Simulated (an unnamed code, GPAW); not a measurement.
## In chain with one Pd atom in line: current against bias, fitted and tested on a withheld row

System: In chain with one Pd atom in line, 12 In and 1 Pd in the cell. Cell as run: a = 9.000, b = 9.000, c = 37.824 Å, angles 90.0, 90.0, 90.0°, 13 atoms.

Method: unnamed-code plane waves; relaxation of the junction with the lead ends held; PAW set soft_1; GPAW LCAO, PAW setups; Landauer transmission from Green's functions with principal layers (ASE), zero bias (GPAW 26.7.0). Settings shared by all rows: DZP basis, PBE, grid spacing 0.2 Å, smearing width 0.1 eV, energies (-2, 2, 0.025) eV, broadening 0.0001 eV, 1×1×2 SCF mesh, 13 k-points along the leads, period 8.85 Å, temperature 300 K. The run had no spin polarisation, so a magnetic state, which chains and small molecules with open shells often have, wasn't tested. Spin-orbit coupling is left out, which matters for the heavy atoms here. The currents use the zero-bias T(E) throughout, which holds only while the bias is small against the distance to the nearest feature.

Current through one cell, from the zero-bias transmission. not self-consistent under bias; the bias window is split evenly.

Results; the value marked ? is withheld:

| bias (V) | current (μA) |
| --- | --- |
| 0.1 | 7.9 |
| 0.2 | 15.8 |
| 0.5 | ? |
| 1 | 87.6 |
| 1.5 | 140.4 |
| 2 | 186.7 |

Choose a law, fit it, and give the withheld current (bias = 0.5 V).

**Law.** With a transmission fixed at zero bias and a window split evenly, the current is odd in the bias: the first term is the conductance and the next ones follow the change of the transmission across the window. In symbols, I = c1 V + c3 V³ + c5 V⁵, with current in μA.

**Fit.** Least squares on 5 rows gives c1 = 78.978, c3 = 10.248 and c5 = -1.6638.

| bias (V) | computed | fit | computed − fit |
| --- | --- | --- | --- |
| 0.1 | 7.9 | 7.91 | -0.01 |
| 0.2 | 15.8 | 15.88 | -0.08 |
| 1 | 87.6 | 87.56 | 0.04 |
| 1.5 | 140.4 | 140.42 | -0.02 |
| 2 | 186.7 | 186.70 | 0.00 |

In this fit the linear term is a conductance of 1.02 G₀ (G₀ = 77.48 μS).

**Prediction.** At bias = 0.5 V the law predicts 40.72 μA. The computed value is 39.3 μA, 1.42 below the prediction (3.5 % of it). The row lies between fitted rows, so this is an interpolation. The miss is 36 times the rms residual of the fit, 0.04.

Measured cost: 94 s on 1 thread of Arm Neoverse V2, shared host (GPAW, transmission, PBE, LCAO, In12Pd, 13 atoms, k-mesh 1×1×2, basis dzp, transverse mesh 1×1).

[Hosts, paths, dates, database ids (printed as entryN), source tags and the programs' standing remarks are cut or masked in the printed files.]
